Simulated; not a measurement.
# Dielectric response of HfO2 (110) films, part 2 of 7

Wanted: ε of fluorite HfO2 (110) by finite fields on slabs, and the band edges against the vacuum where run.

Plane-wave DFT, PBE, built-in PAW (the session's first sound run).

So far, gap on the k-mesh (eV): step 2 (relaxing the film, 12 atoms, units 4) 3.30.

## Step 3: Single point on the relaxed film, 12 atoms, units 4

The film was relaxed beforehand; a single point on the relaxed positions gives its levels and potential.

Input file input.yaml:

```yaml
crystal:
  lattice:
    - [3.59210245, 0.0, 0.0]
    - [0.0, 5.08, 0.0]
    - [0.0, 0.0, 23.3881536726]
  atoms:
    - { symbol: Hf, position: [0.5, 0.5, 0.3950594447] }
    - { symbol: O, position: [0.0, 0.7394527804, 0.3809887211] }
    - { symbol: O, position: [0.0, 0.2605472196, 0.3809887211] }
    - { symbol: Hf, position: [0.0, 0.0, 0.4482515119] }
    - { symbol: O, position: [0.5, 0.2446376086, 0.4607656419] }
    - { symbol: O, position: [0.5, 0.7553623914, 0.4607656419] }
    - { symbol: Hf, position: [0.5, 0.5, 0.5517484832] }
    - { symbol: O, position: [0.0, 0.7446376182, 0.5392343585] }
    - { symbol: O, position: [0.0, 0.2553623818, 0.5392343585] }
    - { symbol: Hf, position: [0.0, 0.0, 0.6049405586] }
    - { symbol: O, position: [0.5, 0.2394527927, 0.6190112793] }
    - { symbol: O, position: [0.5, 0.7605472073, 0.6190112793] }
kpoints:
  mp_grid: { grid: [8, 6, 1] }
hamiltonian:
  xc: pbe
scf:
  occupations: { method: fixed }
  convergence: { dr2_threshold: 1.0e-09 }
efield:
  axis: 3
  dipole_correction: true
  ramp_position: 0.97
  ramp_width: 0.06
output:
  eigenvalues: true
  write_potential: true
  write_density: true
  volumetric_format: npy
```

Command:

```sh
$ dft run input.yaml --threads 16 --pin off --max-ram 32768MiB --backend cpu --events-out ev --progress --plain --runs-dir out
```

Numbers of over 12 decimals in the logs are rounded to 6 here.

Log:

```text
[...]
Crystal: 12 atoms, lattice volume = 426.784 Å³
Basis set: ecut = 420 eV, 8287 PW (Γ)
Bands: 92, of which v1, the nominal top of the filled ones, is band 76 counted from 1 (75 counted from 0)
Symmetry: 4 space group operations
k-points: 20 of 48
[...]
SCF iter   1: F=—  HF=-67443.033798 eV  |F-HF|=—  |Δ(HF+E_count)|=         —  Δρ=2.61e-3  dr2=3.47e-2  ethr=1.77e-3  p=-0.000 e·Å  D=-1.56e-8 V/Å  ΔV_dip=0.00 eV  dr2_dipole=4.69e-9  V_vac-E_F(+/−)=5.69/5.69 eV  ⟨swp⟩=4.5  Hψ=6327  notcnv=0  defer=269
[...]
SCF iter  11: F=-67443.044492 eV  HF=-67443.044492 eV  |F-HF|=4.66e-10  |Δ(HF+E_count)|=  6.69e-10  Δρ=2.29e-7  dr2=2.28e-10  ethr=1.00e-12  p=-0.000 e·Å  D=-6.46e-7 V/Å  ΔV_dip=0.00 eV  dr2_dipole=1.01e-12  V_vac-E_F(+/−)=5.24/5.24 eV  ⟨swp⟩=15.2  Hψ=7944  notcnv=0
SCF 1 converged in 11 iterations: F = -67443.044492 eV  dr2 = 2.28e-10
[...]
SCF converged after 11 iterations
Free energy (F): -67443.044492 eV
[...]
Internal energy: -67443.044492 eV  (E = F + TS)
E sigma→0 (E₀):  -67443.044492 eV
Fermi energy:    1.308557 eV
Dipole field:    D = 0.000000 V/Å  (p = 0.000001 e·Å, saw-weighted, corrected)
Work function:   Φ+ = 5.2423 eV   Φ− = 5.2423 eV
[...]
--- Band table (eV; the first three rows and the last of 20) ---
  k-point 0: bands = [... 72 lower, 0.2028, 0.2473, 1.2500, 1.3086, 4.8438, 4.8716, 5.0239, 5.1502, ... 12 higher]
  k-point 1: bands = [... 72 lower, -0.0747, 0.0048, 0.8741, 0.9024, 4.9917, 4.9994, 5.1667, 5.2417, ... 12 higher]
  k-point 2: bands = [... 72 lower, -0.1323, -0.0204, 0.0403, 0.0608, 5.2633, 5.2689, 5.5584, 5.5741, ... 12 higher]
  k-point 19: bands = [... 72 lower, -0.0227, -0.0227, 0.1887, 0.1887, 5.5839, 5.5839, 5.8789, 5.8790, ... 12 higher]
```

It took 7.6 s on 16 threads of Arm Neoverse V2, shared host; peak memory 3.1 GiB; 1.9 min of CPU time.

Numbers from this step:

| Item | Value |
| --- | --- |
| gap on the k-mesh | 3.297 eV |
| dipole along the normal | 6.57e-7 e·Å |

Running mean over 1.796 Å of the planar mean; the ramp of the sawtooth is left out. Table of electron's electrostatic potential energy less the highest filled level by z:

| z (Å) | electron's electrostatic potential energy less the highest filled level (eV) |
| --- | --- |
| 3 | 5.24 |
| 4 | 5.24 |
| 5 | 5.24 |
| 6 | 5.23 |
| 7 | 5.06 |
| 8 | 1.19 |
| 9 | -6.00 |
| 10 | -8.47 |
| 11 | -5.23 |
| 12 | -3.83 |
| 13 | -7.86 |
| 14 | -7.72 |
| 15 | -2.02 |
| 16 | 4.59 |
| 17 | 5.21 |
| 18 | 5.24 |
| 19 | 5.24 |
| 20 | 5.24 |

The gap is 3.30 eV, with the valence edge 5.24 eV and the conduction edge 1.95 eV under the upper vacuum level.

## Step 4: Atoms held, 12 atoms, units 4, field 0.05 V/Å

A sawtooth potential applies the field, turning back in the middle of the vacuum. With the dipole correction the typed value is the field outside the slab. The induced dipole is small, so the SCF threshold is tight.

input.yaml, as its differences from that of step 3:

```diff
@@ -24,3 +24,3 @@
   occupations: { method: fixed }
-  convergence: { dr2_threshold: 1.0e-09 }
+  convergence: { dr2_threshold: 1.0e-10 }
 efield:
@@ -30,4 +30,4 @@
   ramp_width: 0.06
+  amplitude: 0.05
 output:
-  eigenvalues: true
   write_potential: true
```

Log:

```text
[...]
Crystal: 12 atoms, lattice volume = 426.784 Å³
Basis set: ecut = 420 eV, 8287 PW (Γ)
Bands: 92, of which v1, the nominal top of the filled ones, is band 76 counted from 1 (75 counted from 0)
Symmetry: 4 space group operations
k-points: 20 of 48
[...]
SCF iter   1: F=—  HF=-67461.208483 eV  |F-HF|=—  |Δ(HF+E_count)|=         —  Δρ=1.15e-1  dr2=6.32e1  ethr=3.10e-3  p=0.040 e·Å  D=1.70e-2 V/Å  ΔV_dip=-0.40 eV  dr2_dipole=2.71e-4  V_vac-E_F(+/−)=11.78/11.11 eV  ⟨swp⟩=4.1  Hψ=5910  notcnv=0  defer=248
[...]
SCF iter  16: F=-67443.045280 eV  HF=-67443.045280 eV  |F-HF|=1.31e-10  |Δ(HF+E_count)|=  2.91e-11  Δρ=6.95e-8  dr2=1.09e-11  ethr=1.00e-12  p=0.032 e·Å  D=1.34e-2 V/Å  ΔV_dip=-0.31 eV  dr2_dipole=6.04e-15  V_vac-E_F(+/−)=5.60/4.84 eV  ⟨swp⟩=3.0  Hψ=3994  notcnv=0
SCF 1 converged in 16 iterations: F = -67443.045280 eV  dr2 = 1.09e-11
[...]
SCF converged after 16 iterations
[...]
Free energy (F): -67443.045280 eV
[...]
Internal energy: -67443.045280 eV  (E = F + TS)
E sigma→0 (E₀):  -67443.045280 eV
Fermi energy:    1.317982 eV
Dipole field:    D = 0.013359 V/Å  (p = 0.031508 e·Å, saw-weighted, corrected)
Work function:   not extracted (applied field tilts the vacuum); planar V_es + V_field profile in the machine report
[...]
--- Band table (eV; the first three rows and the last of 20) ---
  k-point 0: bands = [... 72 lower, 0.1995, 0.2504, 1.2404, 1.3180, 4.8015, 4.9104, 5.0211, 5.1528, ... 12 higher]
  k-point 1: bands = [... 72 lower, -0.0757, 0.0076, 0.8588, 0.9175, 4.9415, 5.0462, 5.1622, 5.2460, ... 12 higher]
  k-point 2: bands = [... 72 lower, -0.1348, -0.0182, 0.0241, 0.0772, 5.2168, 5.3127, 5.5461, 5.5862, ... 12 higher]
  k-point 19: bands = [... 72 lower, -0.0422, -0.0027, 0.1725, 0.2052, 5.5487, 5.6185, 5.8631, 5.8945, ... 12 higher]
```

The job ended after 9.4 s (16 threads; peak memory 3.1 GiB; 2.4 min of CPU time).

This step gave:

```yaml
gap_on_the_k_mesh: 3.280 eV
dipole_along_the_normal: 0.03151 e·Å
```

The dipole is 0.0315 e·Å, and the gap on the mesh 3.280 eV.

## Step 5: Single point, 12 atoms, units 4, field -0.05 V/Å

input.yaml, as its differences from that of step 4:

```diff
@@ -30,3 +30,3 @@
   ramp_width: 0.06
-  amplitude: 0.05
+  amplitude: -0.05
 output:
```

Log:

```text
[...]
Crystal: 12 atoms, lattice volume = 426.784 Å³
Basis set: ecut = 420 eV, 8287 PW (Γ)
Bands: 92, of which v1, the nominal top of the filled ones, is band 76 counted from 1 (75 counted from 0)
Symmetry: 4 space group operations
k-points: 20 of 48
[...]
k-point 0: bands = [... 72 lower, 0.1996, 0.2504, 1.2404, 1.3180, 4.8015, 4.9104, 5.0211, 5.1528, ... 12 higher]
  k-point 1: bands = [... 72 lower, -0.0757, 0.0076, 0.8588, 0.9175, 4.9415, 5.0461, 5.1622, 5.2460, ... 12 higher]
  k-point 2: bands = [... 72 lower, -0.1348, -0.0182, 0.0241, 0.0772, 5.2169, 5.3126, 5.5461, 5.5862, ... 12 higher]
  k-point 19: bands = [... 72 lower, -0.0421, -0.0027, 0.1725, 0.2052, 5.5487, 5.6184, 5.8632, 5.8945, ... 12 higher]
[key lines of the parts left out:]
SCF converged after 16 iterations
Free energy (F): -67443.045280 eV
Fermi energy:    1.317969 eV
Dipole field:    D = -0.013360 V/Å  (p = -0.031510 e·Å, saw-weighted, corrected)
```

The job ended after 9.5 s (16 threads; peak memory 3.1 GiB).

The dipole is -0.0315 e·Å, and the gap on the mesh 3.280 eV.

## Step 6: Response with the atoms held, 12 atoms, units 4

This step: plane-wave DFT, PBE, built-in PAW; response to a field along the normal, atoms held.

The two fields give this film's response with the atoms held: the electronic part.

This step gave:

```yaml
equivalent_conductor_thickness_p_eps_0ae: 6.249 Å
distance_between_the_outer_atoms: 5.567 Å
thickness: 7.184 Å
```

Local field over the applied field, running mean. From the potentials at -0.05 and 0.05 V/Å; running mean over 1.796 Å, taken twice. Local field over applied field against z:

| z (Å) | local field over applied field |
| --- | --- |
| 4.0 | 1.000 |
| 4.5 | 0.999 |
| 5.0 | 0.997 |
| 5.5 | 0.992 |
| 6.0 | 0.977 |
| 6.5 | 0.937 |
| 7.0 | 0.856 |
| 7.5 | 0.724 |
| 8.0 | 0.554 |
| 8.5 | 0.383 |
| 9.0 | 0.249 |
| 9.5 | 0.174 |
| 10.0 | 0.160 |
| 10.5 | 0.186 |
| 11.0 | 0.227 |
| 11.5 | 0.253 |
| 12.0 | 0.250 |
| 12.5 | 0.218 |
| 13.0 | 0.177 |
| 13.5 | 0.159 |
| 14.0 | 0.185 |
| 14.5 | 0.274 |
| 15.0 | 0.419 |
| 15.5 | 0.594 |
| 16.0 | 0.758 |
| 16.5 | 0.879 |
| 17.0 | 0.949 |
| 17.5 | 0.981 |
| 18.0 | 0.994 |
| 18.5 | 0.998 |
| 19.0 | 0.999 |

Electrons, planar mean, per unit field. Induced electron density against z:

| z (Å) | induced electron density (e/Å³ per V/Å) |
| --- | --- |
| 4.0 | 7.1e-7 |
| 4.5 | 2.6e-6 |
| 5.0 | 9.0e-6 |
| 5.5 | 3.0e-5 |
| 6.0 | 9.6e-5 |
| 6.5 | 2.9e-4 |
| 7.0 | 7.7e-4 |
| 7.5 | 0.00187 |
| 8.0 | 0.00338 |
| 8.5 | 0.00239 |
| 9.0 | 0.00145 |
| 9.5 | -9.0e-4 |
| 10.0 | 4.9e-4 |
| 10.5 | -6.6e-4 |
| 11.0 | -0.00119 |
| 11.5 | -9.0e-4 |
| 12.0 | 0.00130 |
| 12.5 | 0.00121 |
| 13.0 | 7.1e-5 |
| 13.5 | -8.7e-5 |
| 14.0 | 4.4e-4 |
| 14.5 | -0.00139 |
| 15.0 | -0.00304 |
| 15.5 | -0.00309 |
| 16.0 | -0.00156 |
| 16.5 | -6.2e-4 |
| 17.0 | -2.3e-4 |
| 17.5 | -7.5e-5 |
| 18.0 | -2.3e-5 |
| 18.5 | -6.8e-6 |
| 19.0 | -1.9e-6 |

By hand: between -0.05 and 0.05 V/Å the dipole changes by 0.06302 e·Å, a slope of 0.6302 e·Å²/V. A perfect conductor of thickness t has p = ε₀AEt, so t = 180.95 × 0.6302 / 18.248 = 6.25 Å (e/ε₀ = 180.95 V·Å, A in Å²).

The induced dipole is that of a conductor 6.25 Å thick.

## Step 7: Field on, atoms free, 12 atoms, field 0.05 V/Å

This step: plane-wave DFT, PBE, built-in PAW.

Now the atoms may follow the field. A weak field makes forces of meV/Å to tens of meV/Å, so the force tolerance is set well below the usual one.

input.yaml, as its differences from that of step 5:

```diff
@@ -30,3 +30,6 @@
   ramp_width: 0.06
-  amplitude: -0.05
+  amplitude: 0.05
+relax:
+  f_tol: 0.0006
+  max_steps: 70
 output:
```

Log:

```text
[...]
Crystal: 12 atoms, lattice volume = 426.784 Å³
Basis set: ecut = 420 eV, 8287 PW (Γ), exchange–correlation on 50×72×320 points (8 copies of the dense FFT grid, shifted against one another)
Bands: 92, of which v1, the nominal top of the filled ones, is band 76 counted from 1 (75 counted from 0)
Symmetry: 4 space group operations
k-points: 20 of 48
[...]
SCF iter   1: F=—  HF=-67461.209261 eV  |F-HF|=—  |Δ(HF+E_count)|=         —  Δρ=1.15e-1  dr2=6.32e1  ethr=3.10e-3  p=0.040 e·Å  D=1.70e-2 V/Å  ΔV_dip=-0.40 eV  dr2_dipole=2.73e-4  V_vac-E_F(+/−)=11.78/11.11 eV  ⟨swp⟩=4.4  Hψ=5810  notcnv=0  defer=248
[...]
SCF iter  16: F=-67443.045072 eV  HF=-67443.045072 eV  |F-HF|=2.91e-11  |Δ(HF+E_count)|=  1.31e-10  Δρ=6.53e-8  dr2=9.37e-12  ethr=1.00e-12  p=0.032 e·Å  D=1.34e-2 V/Å  ΔV_dip=-0.31 eV  dr2_dipole=2.61e-16  V_vac-E_F(+/−)=5.60/4.84 eV  ⟨swp⟩=7.1  Hψ=9985  notcnv=0
SCF 1 converged in 16 iterations: F = -67443.045072 eV  dr2 = 9.37e-12
[...]
relax step   1: F+E_penalty+E_count = -67443.04507216 eV  Δ(F+E_penalty+E_count) = +0.000e0 eV  max|allowed force component| = 4.932e-2 eV/Å  Δτ_max = 0.0000 Å  (16 SCF iters, accepted)
[...]
SCF iter   9: F=-67443.045183 eV  HF=-67443.045183 eV  |F-HF|=1.46e-10  |Δ(HF+E_count)|=  2.04e-10  Δρ=8.91e-8  dr2=2.51e-11  ethr=1.00e-12  p=0.038 e·Å  D=1.61e-2 V/Å  ΔV_dip=-0.38 eV  dr2_dipole=7.33e-13  V_vac-E_F(+/−)=5.57/4.88 eV  ⟨swp⟩=7.7  Hψ=10631  notcnv=0
SCF 2 converged in 9 iterations: F = -67443.045183 eV  dr2 = 2.51e-11
relax step   2: F+E_penalty+E_count = -67443.04518284 eV  Δ(F+E_penalty+E_count) = -1.107e-4 eV  max|allowed force component| = 1.353e-2 eV/Å  Δτ_max = 0.0014 Å  (9 SCF iters, accepted)
SCF iter   1: F=—  HF=-67443.045433 eV  |F-HF|=—  |Δ(HF+E_count)|=         —  Δρ=3.89e-5  dr2=1.76e-5  ethr=2.60e-7  p=0.038 e·Å  D=1.61e-2 V/Å  ΔV_dip=-0.38 eV  dr2_dipole=4.90e-6  V_vac-E_F(+/−)=5.57/4.88 eV  ⟨swp⟩=2.0  Hψ=2427  notcnv=0  defer=209
[...]
SCF iter   7: F=-67443.045198 eV  HF=-67443.045198 eV  |F-HF|=1.46e-11  |Δ(HF+E_count)|=  1.75e-10  Δρ=1.75e-7  dr2=7.94e-11  ethr=1.00e-12  p=0.037 e·Å  D=1.55e-2 V/Å  ΔV_dip=-0.36 eV  dr2_dipole=1.47e-13  V_vac-E_F(+/−)=5.58/4.87 eV  ⟨swp⟩=8.1  Hψ=11228  notcnv=0
SCF 3 converged in 7 iterations: F = -67443.045198 eV  dr2 = 7.94e-11
relax step   3: F+E_penalty+E_count = -67443.04519825 eV  Δ(F+E_penalty+E_count) = -1.540e-5 eV  max|allowed force component| = 1.576e-3 eV/Å  Δτ_max = 0.0005 Å  (7 SCF iters, accepted)
[...]
relax step   4: F+E_penalty+E_count = -67443.04519845 eV  Δ(F+E_penalty+E_count) = -2.094e-7 eV  max|allowed force component| = 7.890e-4 eV/Å  Δτ_max = 0.0000 Å  (5 SCF iters, accepted)
SCF iter   1: F=—  HF=-67443.045198 eV  |F-HF|=—  |Δ(HF+E_count)|=         —  Δρ=1.55e-6  dr2=9.26e-9  ethr=1.86e-10  p=0.037 e·Å  D=1.55e-2 V/Å  ΔV_dip=-0.36 eV  dr2_dipole=5.31e-10  V_vac-E_F(+/−)=5.58/4.87 eV  ⟨swp⟩=3.2  Hψ=4575  notcnv=0  defer=202
[...]
SCF iter   4: F=-67443.045198 eV  HF=-67443.045198 eV  |F-HF|=1.75e-10  |Δ(HF+E_count)|=  1.75e-10  Δρ=1.27e-7  dr2=5.14e-11  ethr=1.00e-12  p=0.037 e·Å  D=1.55e-2 V/Å  ΔV_dip=-0.36 eV  dr2_dipole=2.05e-12  V_vac-E_F(+/−)=5.58/4.87 eV  ⟨swp⟩=7.1  Hψ=10441  notcnv=0
SCF 5 converged in 4 iterations: F = -67443.045198 eV  dr2 = 5.14e-11
relax step   5: F+E_penalty+E_count = -67443.04519849 eV  Δ(F+E_penalty+E_count) = -3.463e-8 eV  max|allowed force component| = 2.797e-4 eV/Å  Δτ_max = 0.0000 Å  (4 SCF iters, accepted)
NSCF: frozen V_eff on 20 k-points
[...]
SCF converged after 4 iterations
[...]
Free energy (F): -67443.045198 eV
[...]
Internal energy: -67443.045198 eV  (E = F + TS)
E sigma→0 (E₀):  -67443.045198 eV
Fermi energy:    1.308963 eV
Dipole field:    D = 0.015489 V/Å  (p = 0.036533 e·Å, saw-weighted, corrected)
Work function:   not extracted (applied field tilts the vacuum); planar V_es + V_field profile in the machine report
[...]
--- Forces (eV/Å), atoms counted from 1 ---
  atom   1  Hf     0.00000000    -0.00000000    -0.00016833
  atom   2  O      0.00000000    -0.00012708    -0.00007292
  atom   3  O      0.00000000     0.00012708    -0.00007292
  atom   4  Hf     0.00000000     0.00000000     0.00028024
  atom   5  O      0.00000000    -0.00000116     0.00005186
  atom   6  O      0.00000000     0.00000116     0.00005186
  atom   7  Hf     0.00000000     0.00000000     0.00009528
  atom   8  O      0.00000000     0.00000757    -0.00002901
  atom   9  O      0.00000000    -0.00000757    -0.00002901
  atom  10  Hf     0.00000000    -0.00000000    -0.00005842
  atom  11  O      0.00000000     0.00007608    -0.00002105
  atom  12  O      0.00000000    -0.00007608    -0.00002105
  max |Σ_I F_I| component: 6.53e-6 eV/Å
--- Band table (eV; the first three rows and the last of 20) ---
  k-point 0: bands = [... 72 lower, 0.2019, 0.2484, 1.2497, 1.3090, 4.8187, 4.8919, 5.0234, 5.1504, ... 12 higher]
  k-point 1: bands = [... 72 lower, -0.0750, 0.0051, 0.8733, 0.9032, 4.9601, 5.0262, 5.1659, 5.2421, ... 12 higher]
  k-point 2: bands = [... 72 lower, -0.1327, -0.0204, 0.0388, 0.0619, 5.2362, 5.2919, 5.5560, 5.5761, ... 12 higher]
  k-point 19: bands = [... 72 lower, -0.0308, -0.0148, 0.1835, 0.1940, 5.5663, 5.6003, 5.8736, 5.8841, ... 12 higher]
--- Relaxed structure (5 steps of the walk, 5 accepted, 0 SCFs on fresh bases) ---
  F+E_penalty+E_count = -67443.04519849 eV   max|allowed force component| = 2.797e-4 eV/Å
  atoms:
    - { symbol: Hf, position: [0.5, 0.500000, 0.395090] }
    - { symbol: O, position: [0.0, 0.739494, 0.380959] }
    - { symbol: O, position: [0.0, 0.260506, 0.380959] }
    - { symbol: Hf, position: [0.0, 0, 0.448296] }
    - { symbol: O, position: [0.5, 0.244592, 0.460751] }
    - { symbol: O, position: [0.5, 0.755408, 0.460751] }
    - { symbol: Hf, position: [0.5, 0.500000, 0.551792] }
    - { symbol: O, position: [0.0, 0.744699, 0.539221] }
    - { symbol: O, position: [0.0, 0.255301, 0.539221] }
    - { symbol: Hf, position: [0.0, 0, 0.604981] }
    - { symbol: O, position: [0.5, 0.239451, 0.618990] }
    - { symbol: O, position: [0.5, 0.760549, 0.618990] }
```

Wall time 23 s (16 threads); peak memory 3.2 GiB.

No atom moved by 0.005 Å in the relaxation.

This step gave:

| Item | Value |
| --- | --- |
| gap on the k-mesh | 3.294 eV |
| dipole along the normal | 0.03653 e·Å |

The relaxation took 5 steps and lowered the energy by 1.3e-4 eV; the largest force on the free atoms ends at 2.8e-4 eV/Å.

The dipole is 0.0365 e·Å, and the gap on the mesh 3.294 eV.

## Step 8: Relaxing in the field, 12 atoms, field -0.05 V/Å

The opposite sign, again from the field-free geometry; the difference of the two cancels what relaxes without a field.

input.yaml, as its differences from that of step 7:

```diff
@@ -30,3 +30,3 @@
   ramp_width: 0.06
-  amplitude: 0.05
+  amplitude: -0.05
 relax:
```

Log:

```text
[...]
Crystal: 12 atoms, lattice volume = 426.784 Å³
Basis set: ecut = 420 eV, 8287 PW (Γ), exchange–correlation on 50×72×320 points (8 copies of the dense FFT grid, shifted against one another)
Bands: 92, of which v1, the nominal top of the filled ones, is band 76 counted from 1 (75 counted from 0)
Symmetry: 4 space group operations
k-points: 20 of 48
[...]
- { symbol: Hf, position: [0.0, 0, 0.448208] }
    - { symbol: O, position: [0.5, 0.244699, 0.460779] }
    - { symbol: O, position: [0.5, 0.755301, 0.460779] }
    - { symbol: Hf, position: [0.5, 0.500000, 0.551704] }
    - { symbol: O, position: [0.0, 0.744592, 0.539249] }
    - { symbol: O, position: [0.0, 0.255408, 0.539249] }
    - { symbol: Hf, position: [0.0, 0, 0.604910] }
    - { symbol: O, position: [0.5, 0.239494, 0.619041] }
    - { symbol: O, position: [0.5, 0.760506, 0.619041] }
[key lines of the parts left out:]
SCF converged after 4 iterations
Free energy (F): -67443.045198 eV
Fermi energy:    1.308963 eV
Dipole field:    D = -0.015489 V/Å  (p = -0.036533 e·Å, saw-weighted, corrected)
```

Elapsed: 22 s, on 16 threads; peak memory 3.2 GiB; 5.7 min of CPU time.

Hardly anything moved in the relaxation; the energy changed by under 0.2 meV an atom.

The relaxation took 5 steps and lowered the energy by 1.3e-4 eV; the largest force on the free atoms ends at 2.8e-4 eV/Å.

The dipole is -0.0365 e·Å, and the gap on the mesh 3.294 eV.

## Step 9: Response with the atoms relaxed, 12 atoms, units 4

This step: plane-wave DFT, PBE, built-in PAW; response to a field along the normal, atoms relaxed.

The two relaxed runs give the static response.

This step gave:

| Property | Result |
| --- | --- |
| equivalent conductor thickness p/(ε₀AE) | 7.245 Å |

Local field over the applied field, running mean. From the potentials at -0.05 and 0.05 V/Å; running mean over 1.796 Å, taken twice. Local field over applied field against z:

z (Å), local field over applied field and a bar from the least value:
```
     3.95      1.000 ##############################
     4.39      0.999 ##############################
     4.82      0.998 ##############################
     5.26      0.996 ##############################
     5.55      0.991 ##############################
     5.99      0.978 #############################
     6.43      0.945 ############################
     6.87      0.873 ##########################
     7.31      0.769 ########################
     7.75      0.635 ####################
     8.19      0.460 ###############
     8.62      0.282 ##########
     8.92      0.169 #######
     9.36      0.017 ##
     9.79     -0.070 
    10.23     -0.053 
    10.67      0.027 ###
    11.11      0.127 ######
    11.55      0.202 ########
    11.84      0.202 ########
    12.28      0.127 ######
    12.72      0.027 ###
    13.16     -0.053 
    13.59     -0.070 
    14.03      0.017 ##
    14.47      0.169 #######
    14.76      0.282 ##########
    15.20      0.460 ###############
    15.64      0.635 ####################
    16.08      0.769 ########################
    16.52      0.873 ##########################
    16.96      0.945 ############################
    17.39      0.978 #############################
    17.83      0.991 ##############################
    18.13      0.996 ##############################
    18.56      0.998 ##############################
    19.00      0.999 ##############################
    19.44      1.000 ##############################
```

The induced dipole is that of a conductor 7.25 Å thick.

(Part 2 of 7 ends here.)

[Logs are printed without paths, hosts, clocks, repeated set-up lines and the standing remarks that a program may print on its own settings, such as how far it seeks lower states.]

[Hosts, paths, dates, database ids (printed as entryN), source tags and the programs' standing remarks are cut or masked in the printed files.]

[Maps of the electrostatic potential energy from the program leave out the sawtooth potential of an applied field or a dipole correction, so their vacuum need not be flat; planar profiles and work functions include it.]
